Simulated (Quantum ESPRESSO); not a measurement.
## Strain and the band edges of MgI2 (invented, fluorite type)

What does a small strain do to the gap and valleys of MgI2 (invented, fluorite type)? The cell was relaxed beforehand at this level; its volume lies 23.7 % over that of the starting entry.

Method: DFT PBE, scalar-relativistic, plane waves, GBRV ultrasoft pseudopotentials, in Quantum ESPRESSO 7.5.

## (1) The structure

Symmetry: Fm-3m, No. 225, cubic system. Conventional cell: a = 7.528 Å, b = 7.528 Å, c = 7.528 Å, α = 90.00°, β = 90.00°, γ = 90.00°. Mg has 8 I at 3.26 Å nearest. Nearest to I lie 4 Mg at 3.26 Å. Farther neighbours and most contacts between anions are not listed.

Structure file:

```cif
data_structure
_symmetry_space_group_name_H-M 'P 1'
_symmetry_Int_Tables_number 1
_cell_length_a 5.3228
_cell_length_b 5.3228
_cell_length_c 5.3228
_cell_angle_alpha 60.000
_cell_angle_beta 60.000
_cell_angle_gamma 60.000
_cell_volume 106.64
loop_
_atom_site_label
_atom_site_type_symbol
_atom_site_fract_x
_atom_site_fract_y
_atom_site_fract_z
_atom_site_occupancy
Mg1 Mg 0.00000 0.00000 0.00000 1
I2 I 0.25000 0.25000 0.25000 1
I3 I 0.75000 0.75000 0.75000 1
```

## (2) Ground state

The self-consistent density of the unstrained cell, on which its band runs build.

scf.in

```
&control
   calculation = 'scf'
   prefix = 'x'
   outdir = './tmp'
   pseudo_dir = './pseudo'
   tprnfor = .true.
   tstress = .true.
/
&system
   ibrav = 0
   nat = 3
   ntyp = 2
   ecutwfc = 45.0
   ecutrho = 270.0
   occupations = 'fixed'
   nbnd = 14
/
&electrons
   conv_thr = 1.0d-12
   mixing_beta = 0.7
   electron_maxstep = 100
/
ATOMIC_SPECIES
 Mg     24.3050  Mg.upf
 I     126.9045  I.upf
CELL_PARAMETERS angstrom
     0.000000000    3.763821649    3.763821649
     3.763821649    0.000000000    3.763821649
     3.763821649    3.763821649    0.000000000
ATOMIC_POSITIONS crystal
 Mg     0.000000000   0.000000000   0.000000000
 I      0.250000000   0.250000000   0.250000000
 I      0.750000000   0.750000000   0.750000000
K_POINTS automatic
 8 8 8 0 0 0
```

On the command line:

```bash
$ OMP_NUM_THREADS=1 mpirun -n 4 pw.x -nk 4 -in scf.in > scf.out
```

The log of the run:

```text
Program PWSCF v.7.5

     This program is part of the open-source Quantum ESPRESSO suite
     for quantum simulation of materials; please cite
         "P. Giannozzi et al., J. Phys.:Condens. Matter 21 395502 (2009);
         "P. Giannozzi et al., J. Phys.:Condens. Matter 29 465901 (2017);
         "P. Giannozzi et al., J. Chem. Phys. 152 154105 (2020);
     in publications or presentations arising from this work. More details at

     Message from routine setup:
[...]
Total force =     0.000000     Total SCF correction =     0.000000

     Computing stress (Cartesian axis) and pressure

          total   stress  (Ry/bohr**3)                   (kbar)     P=        0.04
[...]
0.00000000   0.00000027   0.00000000            0.00        0.04        0.00
   0.00000000   0.00000000   0.00000027            0.00        0.00        0.04

     Writing all to output data dir ./tmp/x.save/ :
     XML data file, charge density, pseudopotentials, collected wavefunctions

   JOB DONE.
[key lines of the parts left out:]
!    total energy              =    -256.76389343 Ry
convergence has been achieved in  10 iterations
```

Run time: 16 s. Hardware: 4 MPI ranks of Arm Neoverse V1, shared host; peak memory 0.13 GiB.

This step gave:

```
free energy                  : -3493.4507 eV
energy per atom              : -1164.4836 eV
volume per atom              : 35.55 Å³
pressure                     : 0.004 GPa
gap on the ground-state mesh : 0.5878 eV
```

At this level the gap is 0.59 eV on the k-mesh of the self-consistent run, which can miss the band edges.

## (3) Curvature at the band edges

Central differences along 13 directions give the curvature at each extremum. Two step lengths are used, which the caption names.

bands.in

```
&control
  verbosity = 'high'
   calculation = 'bands'
   prefix = 'x'
   outdir = './tmp'
   pseudo_dir = './pseudo'
/
&system
  nbnd = 21
   ibrav = 0
   nat = 3
   ntyp = 2
   ecutwfc = 45.0
   ecutrho = 270.0
   occupations = 'fixed'
/
&electrons
  diago_full_acc = .true.
  diago_thr_init = 1.0d-9
   conv_thr = 1.0d-12
   mixing_beta = 0.7
   electron_maxstep = 100
/
ATOMIC_SPECIES
 Mg     24.3050  Mg.upf
 I     126.9045  I.upf
CELL_PARAMETERS angstrom
     0.000000000    3.763821649    3.763821649
     3.763821649    0.000000000    3.763821649
     3.763821649    3.763821649    0.000000000
ATOMIC_POSITIONS crystal
 Mg     0.000000000   0.000000000   0.000000000
 I      0.250000000   0.250000000   0.250000000
 I      0.750000000   0.750000000   0.750000000
K_POINTS crystal
 159
   0.000000000  0.000000000  0.000000000 1
   0.000000000  0.004792247  0.004792247 1
   0.004792247  0.000000000  0.004792247 1
   0.004792247  0.004792247  0.000000000 1
   0.003388630  0.003388630  0.006777260 1
  -0.003388630  0.003388630  0.000000000 1
   0.003388630  0.006777260  0.003388630 1
  -0.003388630  0.000000000  0.003388630 1
      [... 151 more points cut here ...]
```

On the command line:

```bash
$ OMP_NUM_THREADS=1 mpirun -n 4 pw.x -nk 4 -in bands.in > bands.out
```

The log of the run:

```text
[banner, memory and clock lines left out]
Program PWSCF v.7.5

     Atomic positions and unit cell read from directory:
     ./tmp/x.save/

     Message from routine setup:
     using ibrav=0 with symmetry is DISCOURAGED, use correct ibrav instead

     G-vector sticks info

     bravais-lattice index     =            0
     lattice parameter (alat)  =      10.0587  a.u.
     unit-cell volume          =     719.6374 (a.u.)^3
     number of atoms/cell      =            3
     number of atomic types    =            2
     number of electrons       =        24.00
[...]
9.3115   9.3124  10.6851  15.9793  15.9793

          k =-0.0000 0.0068 0.0000 (  3695 PWs)   bands (ev):

[...]
9.3115   9.3124  10.6851  15.9793  15.9793

          k = 0.0000-0.0000 0.0068 (  3695 PWs)   bands (ev):

[...]
9.3115   9.3124  10.6851  15.9793  15.9793

     [... levels at further points cut ...]
          k =-0.6680-0.0391-0.0391 (  3652 PWs)   bands (ev):

   -73.1980 -39.9506 -39.9506 -39.9506  -8.2406  -7.7467  -0.6683   0.3996
     0.4071   3.5528   3.5699   4.0548   5.2227   8.2335  10.1747  10.4503
    10.8706  11.0236  11.4446  12.7540  12.9394

     XML data file, pseudopotentials, collected wavefunctions
```

Run time: 60 s. Hardware: 4 MPI ranks; peak memory 0.1 GiB.

Numbers from this step:

```
gap                             : 0.5878 eV
least direct gap at the extrema : 1.084 eV
```

Principal masses from central differences at 0.008 and 0.03 1/Å; none where several bands meet, where no mass tensor could be fitted or where the gap at the point is too small for a parabola; 0.04 and 0.08 1/Å away from Γ, extrapolated to zero step, since the plane-wave count jumps with k. Band extrema:

| band | point | k1 | k2 | k3 | valleys in the zone | degeneracy | E - E_VBM (eV) | direct gap there (eV) | m1 (m_e) | m2 (m_e) | m3 (m_e) | DOS mass of one valley (m_e) | conductivity mass (m_e) | non-parabolicity (1/eV) |
| --- | --- | --- | --- | --- | --- | --- | --- | --- | --- | --- | --- | --- | --- | --- |
| conduction | Γ | 0 | 0 | 0 | 1 | 1 | 0.5878 | 1.681 | 0.158 | 0.158 | 0.158 | 0.158 | 0.158 | - |
| conduction | X | 0 | 0.5 | 0.5 | 3 | 1 | 1.084 | 1.084 | 0.424 | 0.424 | 1.71 | 0.674 | 0.565 | - |
| valence | X | 0 | 0.5 | 0.5 | 3 | 1 | 0 | 1.084 | 0.245 | 2.1 | 2.1 | 1.03 | 0.596 | - |

The refined gap is 0.588 eV, within a few meV of the value on the ground-state mesh. Spin–orbit coupling is left out, and with these heavy atoms it can move the edges and change the masses.

## (4) Ground state of the strained cell: uniform, +1 %

Uniform scaling of the cell gives the volume potentials and the stiffness against it.

The cell differs from the one that the last finished run ended in (a 5.323 → 5.376 Å, b 5.323 → 5.376 Å, c 5.323 → 5.376 Å).

scf.in: that of step 2 with these lines changed.

```diff
@@ -18,3 +18,3 @@
 &electrons
-   conv_thr = 1.0d-12
+   conv_thr = 1.0d-10
    mixing_beta = 0.7
@@ -26,5 +26,5 @@
 CELL_PARAMETERS angstrom
-     0.000000000    3.763821649    3.763821649
-     3.763821649    0.000000000    3.763821649
-     3.763821649    3.763821649    0.000000000
+     0.000000000    3.801459865    3.801459865
+     3.801459865    0.000000000    3.801459865
+     3.801459865    3.801459865    0.000000000
 ATOMIC_POSITIONS crystal
@@ -34,2 +34,2 @@
 K_POINTS automatic
- 8 8 8 0 0 0
+ 6 6 6 0 0 0
```

On the command line:

```bash
$ OMP_NUM_THREADS=1 mpirun -n 4 pw.x -nk 4 -in scf.in > scf.out
```

The log of the run:

```text
[banner, memory and clock lines left out]
Program PWSCF v.7.5

     Message from routine setup:
     using ibrav=0 with symmetry is DISCOURAGED, use correct ibrav instead

     G-vector sticks info

     bravais-lattice index     =            0
     lattice parameter (alat)  =      10.1593  a.u.
     unit-cell volume          =     741.4431 (a.u.)^3
     number of atoms/cell      =            3
     number of atomic types    =            2
     number of electrons       =        24.00
[...]
atom    3 type  2   force =     0.00000000    0.00000000    0.00000000

     Total force =     0.000000     Total SCF correction =     0.000000

     Computing stress (Cartesian axis) and pressure

          total   stress  (Ry/bohr**3)                   (kbar)     P=       -7.97
[...]
-0.00000000  -0.00005417   0.00000000           -0.00       -7.97        0.00
   0.00000000   0.00000000  -0.00005417            0.00        0.00       -7.97

     XML data file, charge density, pseudopotentials, collected wavefunctions
[key lines of the parts left out:]
!    total energy              =    -256.76328540 Ry
convergence has been achieved in   8 iterations
```

Wall time 9.1 s (4 MPI ranks); peak memory 0.2 GiB; 36 s of CPU time.

The run ends at a pressure of -0.80 GPa.

## (5) Strained cell: uniform, +1 %

The levels at the band extrema in this cell.

bands.in

```
&control
  verbosity = 'high'
   calculation = 'bands'
   prefix = 'x'
   outdir = './tmp'
   pseudo_dir = './pseudo'
/
&system
  nbnd = 18
   ibrav = 0
   nat = 3
   ntyp = 2
   ecutwfc = 45.0
   ecutrho = 270.0
   occupations = 'fixed'
/
&electrons
  diago_full_acc = .true.
  diago_thr_init = 1.0d-9
   conv_thr = 1.0d-10
   mixing_beta = 0.7
   electron_maxstep = 100
/
ATOMIC_SPECIES
 Mg     24.3050  Mg.upf
 I     126.9045  I.upf
CELL_PARAMETERS angstrom
     0.000000000    3.801459865    3.801459865
     3.801459865    0.000000000    3.801459865
     3.801459865    3.801459865    0.000000000
ATOMIC_POSITIONS crystal
 Mg     0.000000000   0.000000000   0.000000000
 I      0.250000000   0.250000000   0.250000000
 I      0.750000000   0.750000000   0.750000000
K_POINTS crystal
 7
   0.000000000  0.000000000  0.000000000 1
   0.000000000  0.500000000  0.500000000 1
   0.500000000  0.000000000  0.500000000 1
   0.500000000  0.500000000  0.000000000 1
   0.000000000  0.500000000  0.500000000 1
   0.500000000  0.000000000  0.500000000 1
   0.500000000  0.500000000  0.000000000 1
```

On the command line:

```bash
$ OMP_NUM_THREADS=1 mpirun -n 4 pw.x -nk 4 -in bands.in > bands.out
```

The log of the run:

```text
[banner, memory and clock lines left out]
Program PWSCF v.7.5

     Atomic positions and unit cell read from directory:
     ./tmp/x.save/

     Message from routine setup:
     using ibrav=0 with symmetry is DISCOURAGED, use correct ibrav instead

     G-vector sticks info

     bravais-lattice index     =            0
     lattice parameter (alat)  =      10.1593  a.u.
     unit-cell volume          =     741.4431 (a.u.)^3
     number of atoms/cell      =            3
     number of atomic types    =            2
     number of electrons       =        24.00
[...]
-73.5551 -40.3071 -40.3070 -40.3070  -8.4494  -7.9857  -0.8300   0.2273
[...]
10.2021  10.7302

          k = 0.0000 0.7071 0.0000 (  3812 PWs)   bands (ev):

[...]
10.2021  10.7302

          k = 0.0000 0.0000 0.7071 (  3812 PWs)   bands (ev):

[...]
10.2021  10.7302

     [... levels at further points cut ...]
          k = 0.0000 0.0000 0.7071 (  3812 PWs)   bands (ev):

   -73.5551 -40.3071 -40.3070 -40.3070  -8.4494  -7.9857  -0.8300   0.2273
     0.2273   3.2979   3.2979   3.7600   4.9040   7.8188  10.1477  10.1477
    10.2021  10.7302

     XML data file, pseudopotentials, collected wavefunctions
```

Wall time 3 s (4 MPI ranks); peak memory 0.2 GiB; 12 s of CPU time.

From the highest filled level of the list; bands 1 to 12 are filled. Levels at the listed points:

| k1 | k2 | k3 | band 10 (eV) | band 11 (eV) | band 12 (eV) | band 13 (eV) | band 14 (eV) | band 15 (eV) |
| --- | --- | --- | --- | --- | --- | --- | --- | --- |
| 0 | 0 | 0 | -1.033 | -1.033 | -1.033 | 0.5335 | 3.222 | 3.222 |
| 0 | 0.5 | 0.5 | -0.4621 | -0.4621 | 0 | 1.144 | 4.059 | 6.388 |
| 0.5 | 0 | 0.5 | -0.4621 | -0.4621 | 0 | 1.144 | 4.059 | 6.388 |
| 0.5 | 0.5 | 0 | -0.4621 | -0.4621 | 0 | 1.144 | 4.059 | 6.388 |
| 0 | 0.5 | 0.5 | -0.4621 | -0.4621 | 0 | 1.144 | 4.059 | 6.388 |
| 0.5 | 0 | 0.5 | -0.4621 | -0.4621 | 0 | 1.144 | 4.059 | 6.388 |
| 0.5 | 0.5 | 0 | -0.4621 | -0.4621 | 0 | 1.144 | 4.059 | 6.388 |

## (6) Ground state of the strained cell: uniform, -1 %

The opposite sign, so that central differences cancel the even orders.

The cell differs from the one that the last finished run ended in (a 5.376 → 5.270 Å, b 5.376 → 5.270 Å, c 5.376 → 5.270 Å).

scf.in: that of step 4 with these lines changed.

```diff
@@ -26,5 +26,5 @@
 CELL_PARAMETERS angstrom
-     0.000000000    3.801459865    3.801459865
-     3.801459865    0.000000000    3.801459865
-     3.801459865    3.801459865    0.000000000
+     0.000000000    3.726183433    3.726183433
+     3.726183433    0.000000000    3.726183433
+     3.726183433    3.726183433    0.000000000
 ATOMIC_POSITIONS crystal
```

On the command line:

```bash
$ OMP_NUM_THREADS=1 mpirun -n 4 pw.x -nk 4 -in scf.in > scf.out
```

The log of the run:

```text
[banner, memory and clock lines left out]
Program PWSCF v.7.5

     Message from routine setup:
     using ibrav=0 with symmetry is DISCOURAGED, use correct ibrav instead

     G-vector sticks info

     bravais-lattice index     =            0
     lattice parameter (alat)  =       9.9581  a.u.
     unit-cell volume          =     698.2634 (a.u.)^3
     number of atoms/cell      =            3
     number of atomic types    =            2
     number of electrons       =        24.00
[...]
atom    3 type  2   force =     0.00000000   -0.00000000    0.00000000

     Total force =     0.000000     Total SCF correction =     0.000000

     Computing stress (Cartesian axis) and pressure

          total   stress  (Ry/bohr**3)                   (kbar)     P=        9.33
[...]
0.00000000   0.00006345  -0.00000000            0.00        9.33       -0.00
  -0.00000000  -0.00000000   0.00006345           -0.00       -0.00        9.33

     XML data file, charge density, pseudopotentials, collected wavefunctions
[key lines of the parts left out:]
!    total energy              =    -256.76319462 Ry
convergence has been achieved in   8 iterations
```

Elapsed: 9.3 s, on 4 MPI ranks; peak memory 0.2 GiB; 36 s of CPU time.

The run ends at a pressure of 0.93 GPa.

## (7) Strained cell: uniform, -1 %

bands.in: that of step 5 with these lines changed.

```diff
@@ -27,5 +27,5 @@
 CELL_PARAMETERS angstrom
-     0.000000000    3.801459865    3.801459865
-     3.801459865    0.000000000    3.801459865
-     3.801459865    3.801459865    0.000000000
+     0.000000000    3.726183433    3.726183433
+     3.726183433    0.000000000    3.726183433
+     3.726183433    3.726183433    0.000000000
 ATOMIC_POSITIONS crystal
```

On the command line:

```bash
$ OMP_NUM_THREADS=1 mpirun -n 4 pw.x -nk 4 -in bands.in > bands.out
```

The log of the run:

```text
[banner, memory and clock lines left out]
Program PWSCF v.7.5

     Atomic positions and unit cell read from directory:
     ./tmp/x.save/

     Message from routine setup:
     using ibrav=0 with symmetry is DISCOURAGED, use correct ibrav instead

     G-vector sticks info

     bravais-lattice index     =            0
     lattice parameter (alat)  =       9.9581  a.u.
     unit-cell volume          =     698.2634 (a.u.)^3
     number of atoms/cell      =            3
     number of atomic types    =            2
     number of electrons       =        24.00
[...]
-72.8318 -39.5852 -39.5852 -39.5852  -8.0273  -7.4860  -0.5549   0.5579
[...]
10.9762  11.2789

          k = 0.0000 0.7071 0.0000 (  3572 PWs)   bands (ev):

[...]
10.9762  11.2789

          k = 0.0000 0.0000 0.7071 (  3572 PWs)   bands (ev):

[...]
10.9762  11.2789

     [... levels at further points cut ...]
          k = 0.0000 0.0000 0.7071 (  3572 PWs)   bands (ev):

   -72.8318 -39.5852 -39.5852 -39.5852  -8.0273  -7.4860  -0.5549   0.5579
     0.5579   3.9241   3.9241   4.4471   5.4599   8.5733  10.9319  10.9319
    10.9762  11.2789

     XML data file, pseudopotentials, collected wavefunctions
```

It took 2.9 s on 4 MPI ranks; peak memory 0.2 GiB.

From the highest filled level of the list; bands 1 to 12 are filled. Levels at the listed points:

| k1 | k2 | k3 | band 10 (eV) | band 11 (eV) | band 12 (eV) | band 13 (eV) | band 14 (eV) | band 15 (eV) |
| --- | --- | --- | --- | --- | --- | --- | --- | --- |
| 0 | 0 | 0 | -1.158 | -1.158 | -1.158 | 0.6443 | 3.046 | 3.046 |
| 0 | 0.5 | 0.5 | -0.523 | -0.523 | 0 | 1.013 | 4.126 | 6.485 |
| 0.5 | 0 | 0.5 | -0.523 | -0.523 | 0 | 1.013 | 4.126 | 6.485 |
| 0.5 | 0.5 | 0 | -0.523 | -0.523 | 0 | 1.013 | 4.126 | 6.485 |
| 0 | 0.5 | 0.5 | -0.523 | -0.523 | 0 | 1.013 | 4.126 | 6.485 |
| 0.5 | 0 | 0.5 | -0.523 | -0.523 | 0 | 1.013 | 4.126 | 6.485 |
| 0.5 | 0.5 | 0 | -0.523 | -0.523 | 0 | 1.013 | 4.126 | 6.485 |

## (8) Ground state of the strained cell: along z, +1 %

A stretch along z lowers the symmetry: it can split degenerate edges and shift valleys on the z axis against those on x and y.

The cell differs from the one that the last finished run ended in (a 5.270 → 5.350 Å, b 5.270 → 5.350 Å, c 5.270 → 5.323 Å, γ 60.0 → 59.7°).

scf.in: that of step 6 with these lines changed.

```diff
@@ -26,5 +26,5 @@
 CELL_PARAMETERS angstrom
-     0.000000000    3.726183433    3.726183433
-     3.726183433    0.000000000    3.726183433
-     3.726183433    3.726183433    0.000000000
+     0.000000000    3.763821649    3.801459865
+     3.763821649    0.000000000    3.801459865
+     3.763821649    3.763821649    0.000000000
 ATOMIC_POSITIONS crystal
```

On the command line:

```bash
$ OMP_NUM_THREADS=1 mpirun -n 4 pw.x -nk 4 -in scf.in > scf.out
```

The log of the run:

```text
[banner, memory and clock lines left out]
Program PWSCF v.7.5

     Message from routine setup:
     using ibrav=0 with symmetry is DISCOURAGED, use correct ibrav instead

     G-vector sticks info

     bravais-lattice index     =            0
     lattice parameter (alat)  =      10.1091  a.u.
     unit-cell volume          =     726.8337 (a.u.)^3
     number of atoms/cell      =            3
     number of atomic types    =            2
     number of electrons       =        24.00
[...]
atom    3 type  2   force =     0.00000000   -0.00000000    0.00000000

     Total force =     0.000000     Total SCF correction =     0.000000

     Computing stress (Cartesian axis) and pressure

          total   stress  (Ry/bohr**3)                   (kbar)     P=       -2.71
[...]
0.00000000   0.00000010  -0.00000000            0.00        0.01       -0.00
   0.00000000  -0.00000000  -0.00005537            0.00       -0.00       -8.14

     XML data file, charge density, pseudopotentials, collected wavefunctions
[key lines of the parts left out:]
!    total energy              =    -256.76367694 Ry
convergence has been achieved in   8 iterations
```

Elapsed: 14 s, on 4 MPI ranks; peak memory 0.2 GiB; 54 s of CPU time.

The run ends at a pressure of -0.27 GPa.

(Part 1 of 3 ends here.)

[Launcher and loader lines and one remark on files are left out of these logs.]

[Logs are printed without paths, hosts, clocks, repeated set-up lines and the standing remarks that a program may print on its own settings, such as how far it seeks lower states.]

[Hosts, paths, dates, database ids (printed as entryN), source tags and the programs' standing remarks are cut or masked in the printed files.]
